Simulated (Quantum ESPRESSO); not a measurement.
# Band extrema and thermoelectric coefficients of SrCaTe2 (invented, CuAu-ordered zincblende type)

How do electrons and holes move in SrCaTe2 (invented, CuAu-ordered zincblende type)? Find the band edges, their curvature and the transport coefficients against doping.

Method: DFT PBE, scalar-relativistic, plane waves, SG15 norm-conserving pseudopotentials, in Quantum ESPRESSO 7.5.

### 1. Set-up

The structure is tetragonal, space group P-4m2 (No. 115). Conventional cell: a = 5.332 Å, b = 5.332 Å, c = 7.540 Å, α = 90.00°, β = 90.00°, γ = 90.00°. Nearest to Ca lie 4 Te at 3.26 Å. Nearest to Sr lie 4 Te at 3.26 Å. Nearest to Te lie 2 Ca at 3.26 Å and 2 Sr at 3.26 Å. Farther neighbours and most contacts between anions are not listed.

Structure file:

```cif
data_structure
_symmetry_space_group_name_H-M 'P 1'
_symmetry_Int_Tables_number 1
_cell_length_a 5.3317
_cell_length_b 5.3317
_cell_length_c 7.5402
_cell_angle_alpha 90.000
_cell_angle_beta 90.000
_cell_angle_gamma 90.000
_cell_volume 214.35
loop_
_atom_site_label
_atom_site_type_symbol
_atom_site_fract_x
_atom_site_fract_y
_atom_site_fract_z
_atom_site_occupancy
Ca1 Ca 0.00000 0.00000 0.00000 1
Sr2 Sr 0.50000 0.50000 0.50000 1
Te3 Te 0.00000 0.50000 0.25000 1
Te4 Te 0.50000 0.00000 0.75000 1
```

### 2. A first look on a coarse mesh

A cheap first run: it tells metal from semiconductor and sets the mesh and the occupations of what follows.

The input, probe.in:

```
 &control
    calculation='scf',
    prefix='x',
    outdir='./tmp',
    pseudo_dir='./pseudo',
    tprnfor=.true.,
    tstress=.true.,
    verbosity='high',
 /
 &system
    ibrav=0,
    nat=4,
    ntyp=3,
    ecutwfc=60.0,
    occupations='smearing',
    smearing='gaussian',
    degauss=0.01,
 /
 &electrons
    conv_thr=1.0d-07,
    mixing_beta=0.7,
    electron_maxstep=100,
 /
ATOMIC_SPECIES
 Ca     40.0780  Ca.upf
 Sr     87.6200  Sr.upf
 Te    127.6000  Te.upf
CELL_PARAMETERS angstrom
     5.331720000    0.000000000    0.000000000
     0.000000000    5.331720000    0.000000000
     0.000000000    0.000000000    7.540190000
ATOMIC_POSITIONS crystal
 Ca     0.000000000   0.000000000   0.000000000
 Sr     0.500000000   0.500000000   0.500000000
 Te     0.000000000   0.500000000   0.250000000
 Te     0.500000000   0.000000000   0.750000000
K_POINTS automatic
 4 4 4 0 0 0
```

Run with:

```
OMP_NUM_THREADS=1 mpirun -n 4 pw.x -nk 4 -in probe.in > probe.out
```

The program printed:

```text
Program PWSCF v.7.5

     This program is part of the open-source Quantum ESPRESSO suite
     for quantum simulation of materials; please cite
         "P. Giannozzi et al., J. Phys.:Condens. Matter 21 395502 (2009);
         "P. Giannozzi et al., J. Phys.:Condens. Matter 29 465901 (2017);
         "P. Giannozzi et al., J. Chem. Phys. 152 154105 (2020);
     in publications or presentations arising from this work. More details at

     Message from routine setup:
     using ibrav=0 with symmetry is DISCOURAGED, use correct ibrav instead

     G-vector sticks info
     --------------------
     sticks:   dense  smooth     PW     G-vecs:    dense   smooth      PW
     Sum        1941    1941    553                90715    90715   13693

     Using Slab Decomposition

     bravais-lattice index     =            0
     lattice parameter (alat)  =      10.0755  a.u.
     unit-cell volume          =    1446.4837 (a.u.)^3
     number of atoms/cell      =            4
     number of atomic types    =            3
     number of electrons       =        52.00
     number of Kohn-Sham states=           31
     kinetic-energy cutoff     =      60.0000  Ry
     charge density cutoff     =     240.0000  Ry
     scf convergence threshold =      1.0E-07
     mixing beta               =       0.7000
     number of iterations used =            8  plain     mixing
     Exchange-correlation= PBE
                           (   1   4   3   4   0   0   0)

     celldm(1)=  10.075491  celldm(2)=   0.000000  celldm(3)=   0.000000
     celldm(4)=   0.000000  celldm(5)=   0.000000  celldm(6)=   0.000000

     crystal axes: (cart. coord. in units of alat)
               a(1) = (   1.000000   0.000000   0.000000 )
               a(2) = (   0.000000   1.000000   0.000000 )
               a(3) = (   0.000000   0.000000   1.414213 )

     reciprocal axes: (cart. coord. in units 2 pi/alat)
               b(1) = (  1.000000  0.000000  0.000000 )
               b(2) = (  0.000000  1.000000  0.000000 )
               b(3) = (  0.000000  0.000000  0.707107 )

     PseudoPot. # 1 for Ca read from file:
     ./pseudo/Ca.upf
     Pseudo is Norm-conserving, Zval = 10.0
     Using radial grid of  602 points,  6 beta functions with:
                l(1) =   0
                l(2) =   0
                l(3) =   1
                l(4) =   1
                l(5) =   2
                l(6) =   2

     PseudoPot. # 2 for Sr read from file:
     ./pseudo/Sr.upf
     Pseudo is Norm-conserving, Zval = 10.0
     Using radial grid of  602 points,  6 beta functions with:
                l(1) =   0
                l(2) =   0
                l(3) =   1
                l(4) =   1
                l(5) =   2
                l(6) =   2

     PseudoPot. # 3 for Te read from file:
     ./pseudo/Te.upf
     Pseudo is Norm-conserving, Zval = 16.0
     Using radial grid of  602 points,  6 beta functions with:
                l(1) =   0
                l(2) =   0
                l(3) =   1
                l(4) =   1
                l(5) =   2
                l(6) =   2

     atomic species   valence    mass     pseudopotential
     Ca               10.00    40.07800     Ca( 1.00)
     Sr               10.00    87.62000     Sr( 1.00)
     Te               16.00   127.60000     Te( 1.00)

      8 Sym. Ops. (no inversion) found

                                    s                        frac. trans.

      isym =  1     identity

 cryst.   s( 1) = (     1          0          0      )
                  (     0          1          0      )
                  (     0          0          1      )

 cart.    s( 1) = (  1.0000000  0.0000000  0.0000000 )
                  (  0.0000000  1.0000000  0.0000000 )
                  (  0.0000000  0.0000000  1.0000000 )

      isym =  2     180 deg rotation - cart. axis [0,0,1]

 cryst.   s( 2) = (    -1          0          0      )
                  (     0         -1          0      )
                  (     0          0          1      )

 cart.    s( 2) = ( -1.0000000  0.0000000  0.0000000 )
                  (  0.0000000 -1.0000000  0.0000000 )
                  (  0.0000000  0.0000000  1.0000000 )

      isym =  3     180 deg rotation - cart. axis [1,1,0]

 cryst.   s( 3) = (     0          1          0      )
                  (     1          0          0      )
                  (     0          0         -1      )

 cart.    s( 3) = (  0.0000000  1.0000000  0.0000000 )
                  (  1.0000000  0.0000000  0.0000000 )
                  (  0.0000000  0.0000000 -1.0000000 )

      isym =  4     180 deg rotation - cart. axis [1,-1,0]

 cryst.   s( 4) = (     0         -1          0      )
                  (    -1          0          0      )
                  (     0          0         -1      )

 cart.    s( 4) = (  0.0000000 -1.0000000  0.0000000 )
                  ( -1.0000000  0.0000000  0.0000000 )
                  (  0.0000000  0.0000000 -1.0000000 )

      isym =  5     inv. 180 deg rotation - cart. axis [0,1,0]

 cryst.   s( 5) = (     1          0          0      )
[...]
cart.    s( 5) = (  1.0000000  0.0000000  0.0000000 )
[...]
isym =  6     inv. 180 deg rotation - cart. axis [1,0,0]

 cryst.   s( 6) = (    -1          0          0      )
[...]
cart.    s( 6) = ( -1.0000000  0.0000000  0.0000000 )
[...]
isym =  7     inv.  90 deg rotation - cart. axis [0,0,-1]

 cryst.   s( 7) = (     0          1          0      )
                  (    -1          0          0      )
                  (     0          0         -1      )

 cart.    s( 7) = (  0.0000000 -1.0000000  0.0000000 )
                  (  1.0000000  0.0000000  0.0000000 )
                  (  0.0000000  0.0000000 -1.0000000 )

      isym =  8     inv.  90 deg rotation - cart. axis [0,0,1]

 cryst.   s( 8) = (     0         -1          0      )
                  (     1          0          0      )
                  (     0          0         -1      )

 cart.    s( 8) = (  0.0000000  1.0000000  0.0000000 )
                  ( -1.0000000  0.0000000  0.0000000 )
                  (  0.0000000  0.0000000 -1.0000000 )

   Cartesian axes

     site n.     atom                  positions (alat units)
         1        Ca     tau(   1) = (   0.0000000   0.0000000   0.0000000  )
         2        Sr     tau(   2) = (   0.5000000   0.5000000   0.7071067  )
         3        Te     tau(   3) = (   0.0000000   0.5000000   0.3535534  )
         4        Te     tau(   4) = (   0.5000000   0.0000000   1.0606601  )

   Crystallographic axes

[...]
k = 0.0000-0.5000-0.3536 ( 11248 PWs)   bands (ev):

[...]
occupation numbers
[...]
k = 0.2500 0.2500 0.0000 ( 11374 PWs)   bands (ev):

[...]
occupation numbers
[...]
k = 0.2500 0.2500 0.1768 ( 11330 PWs)   bands (ev):

[...]
occupation numbers
[...]
k = 0.2500 0.2500-0.3536 ( 11364 PWs)   bands (ev):

[...]
occupation numbers
[...]
k = 0.2500-0.5000 0.0000 ( 11312 PWs)   bands (ev):

[...]
occupation numbers
[...]
k = 0.2500-0.5000 0.1768 ( 11348 PWs)   bands (ev):

[...]
occupation numbers
[...]
k = 0.2500-0.5000-0.3536 ( 11364 PWs)   bands (ev):

[...]
2.4703   2.4823   6.1779   6.1902   6.7122   6.7159   6.8292

     occupation numbers
[...]
1.0000   1.0000   0.0000   0.0000   0.0000   0.0000   0.0000

          k =-0.5000-0.5000 0.0000 ( 11316 PWs)   bands (ev):

[...]
2.4448   2.5459   5.6276   5.6276   6.3747   6.4868   7.1000

     occupation numbers
[...]
1.0000   1.0000   0.0000   0.0000   0.0000   0.0000   0.0000

          k =-0.5000-0.5000 0.1768 ( 11352 PWs)   bands (ev):

[...]
2.4244   2.4244   5.7125   5.7125   6.4833   6.5803   6.9806

     occupation numbers
[...]
1.0000   1.0000   1.0000   1.0000   1.0000   1.0000   1.0000   1.0000
     1.0000   1.0000   1.0000   1.0000   1.0000   1.0000   1.0000   1.0000
     1.0000   1.0000   0.0000   0.0000   0.0000   0.0000   0.0000

          k =-0.5000-0.5000-0.3536 ( 11360 PWs)   bands (ev):

   -38.0949 -31.8422 -31.7817 -31.7817 -31.7816 -31.7814 -31.7702 -31.7699
   -31.7699 -31.7650 -31.7650 -31.7453 -19.0571 -19.0547 -19.0547 -13.8264
   -13.8264 -13.8048  -5.9424  -5.9424   1.7402   1.8892   1.8992   2.0958
     2.4045   2.4045   5.7980   5.7981   6.5899   6.6732   6.9074

     occupation numbers
     1.0000   1.0000   1.0000   1.0000   1.0000   1.0000   1.0000   1.0000
     1.0000   1.0000   1.0000   1.0000   1.0000   1.0000   1.0000   1.0000
     1.0000   1.0000   1.0000   1.0000   1.0000   1.0000   1.0000   1.0000
     1.0000   1.0000   0.0000   0.0000   0.0000   0.0000   0.0000

     the Fermi energy is     4.0344 ev

!    total energy              =    -485.98975803 Ry
     estimated scf accuracy    <       0.00000006 Ry
     smearing contrib. (-TS)   =      -0.00000000 Ry
     internal energy E=F+TS    =    -485.98975803 Ry

     The total energy is F=E-TS. E is the sum of the following terms:
     one-electron contribution =    -331.27044298 Ry
     hartree contribution      =     166.27245730 Ry
     xc contribution           =     -55.87220833 Ry
     ewald contribution        =    -265.11956402 Ry

     convergence has been achieved in   7 iterations

     Forces acting on atoms (cartesian axes, Ry/au):

     atom    1 type  1   force =     0.00000000    0.00000000    0.00000000
     atom    2 type  2   force =     0.00000000    0.00000000    0.00000000
     atom    3 type  3   force =     0.00000000    0.00000000   -0.01674104
     atom    4 type  3   force =     0.00000000    0.00000000    0.01674104
     The non-local contrib.  to forces
     atom    1 type  1   force =     0.00000000    0.00000000    0.00000000
     atom    2 type  2   force =     0.00000000    0.00000000    0.00000000
     atom    3 type  3   force =     0.00000000    0.00000000   -0.02227315
     atom    4 type  3   force =     0.00000000    0.00000000    0.02227315
     The ionic contribution  to forces
     atom    1 type  1   force =     0.00000000    0.00000000    0.00000000
     atom    2 type  2   force =    -0.00000000   -0.00000000    0.00000000
     atom    3 type  3   force =    -0.00000000   -0.00000000    0.00000000
     atom    4 type  3   force =    -0.00000000    0.00000000    0.00000000
     The local contribution  to forces
     atom    1 type  1   force =     0.00000000   -0.00000000    0.00000000
     atom    2 type  2   force =     0.00000000    0.00000000   -0.00000000
     atom    3 type  3   force =     0.00000000    0.00000000    0.00535943
     atom    4 type  3   force =     0.00000000   -0.00000000   -0.00535943
     The core correction contribution to forces
[...]
The Hubbard contrib.    to forces
     atom    1 type  1   force =     0.00000000    0.00000000    0.00000000
     atom    2 type  2   force =     0.00000000    0.00000000    0.00000000
     atom    3 type  3   force =     0.00000000    0.00000000    0.00000000
     atom    4 type  3   force =     0.00000000    0.00000000    0.00000000
     The SCF correction term to forces
     atom    1 type  1   force =     0.00000000   -0.00000000    0.00000000
     atom    2 type  2   force =    -0.00000000    0.00000000    0.00000000
     atom    3 type  3   force =     0.00000000   -0.00000000    0.00017268
     atom    4 type  3   force =    -0.00000000   -0.00000000   -0.00017268

     Total force =     0.023675     Total SCF correction =     0.000244

     Computing stress (Cartesian axis) and pressure

          total   stress  (Ry/bohr**3)                   (kbar)     P=      -18.60
  -0.00012609  -0.00000000   0.00000000          -18.55       -0.00        0.00
  -0.00000000  -0.00012609   0.00000000           -0.00      -18.55        0.00
   0.00000000   0.00000000  -0.00012710            0.00        0.00      -18.70

     kinetic stress (kbar)  14890.39     -0.00      0.00
                               -0.00  14890.39      0.00
                                0.00      0.00  14890.12

     local   stress (kbar)  -4819.56      0.00     -0.00
                                0.00  -4819.56      0.00
                               -0.00      0.00  -4818.78

     nonloc. stress (kbar)  -4949.18      0.00      0.00
                                0.00  -4949.18      0.00
                                0.00      0.00  -4949.29

     hartree stress (kbar)   5636.74     -0.00     -0.00
                               -0.00   5636.74     -0.00
                               -0.00     -0.00   5636.17

     exc-cor stress (kbar)  -1789.51      0.00     -0.00
                                0.00  -1789.51      0.00
                               -0.00      0.00  -1789.51

     corecor stress (kbar)      0.00      0.00      0.00
                                0.00      0.00      0.00
                                0.00      0.00      0.00

     ewald   stress (kbar)  -8987.41      0.00      0.00
                                0.00  -8987.41      0.00
                                0.00      0.00  -8987.41

     hubbard stress (kbar)      0.00      0.00      0.00
                                0.00      0.00      0.00
                                0.00      0.00      0.00

     DFT-D   stress (kbar)      0.00      0.00      0.00
[...]
XDM     stress (kbar)      0.00      0.00      0.00
[...]
dft-nl  stress (kbar)      0.00      0.00      0.00
                                0.00      0.00      0.00
                                0.00      0.00      0.00

     TS-vdW  stress (kbar)      0.00      0.00      0.00
                                0.00      0.00      0.00
                                0.00      0.00      0.00

     MDB     stress (kbar)      0.00      0.00      0.00
                                0.00      0.00      0.00
                                0.00      0.00      0.00

     3D-RISM stress (kbar)      0.00      0.00      0.00
                                0.00      0.00      0.00
                                0.00      0.00      0.00

     Writing all to output data dir ./tmp/x.save/ :
     XML data file, charge density, pseudopotentials, collected wavefunctions

   JOB DONE.
```

Elapsed: 19 s, on 4 MPI ranks of AMD EPYC 9R14 (Zen 4), shared host; peak memory 0.16 GiB.

A gap read on the k-mesh alone can miss the band edges.

Numbers from this step:

```yaml
free_energy: -6612.2275 eV
energy_per_atom: -1653.0569 eV
volume_per_atom: 53.59 Å³
pressure: -1.86 GPa
gap_on_the_ground_state_mesh: 2.575 eV
```

Force by atom:

```
atom  x (eV/Å)  y (eV/Å)  z (eV/Å)   size
 Ca1     0.000     0.000     0.000  0.000
 Sr2     0.000     0.000     0.000  0.000
 Te3     0.000     0.000    -0.430  0.430
 Te4     0.000     0.000     0.430  0.430
```

The cell starts stretched (-1.9 GPa), and the mesh shows a gap of 2.57 eV.

(Continued in part 2 of 6.)

[Launcher and loader lines and one remark on files are left out of these logs.]

[Logs are printed without paths, hosts, clocks, repeated set-up lines and the standing remarks that a program may print on its own settings, such as how far it seeks lower states.]

[Hosts, paths, dates, database ids (printed as entryN), source tags and the programs' standing remarks are cut or masked in the printed files.]
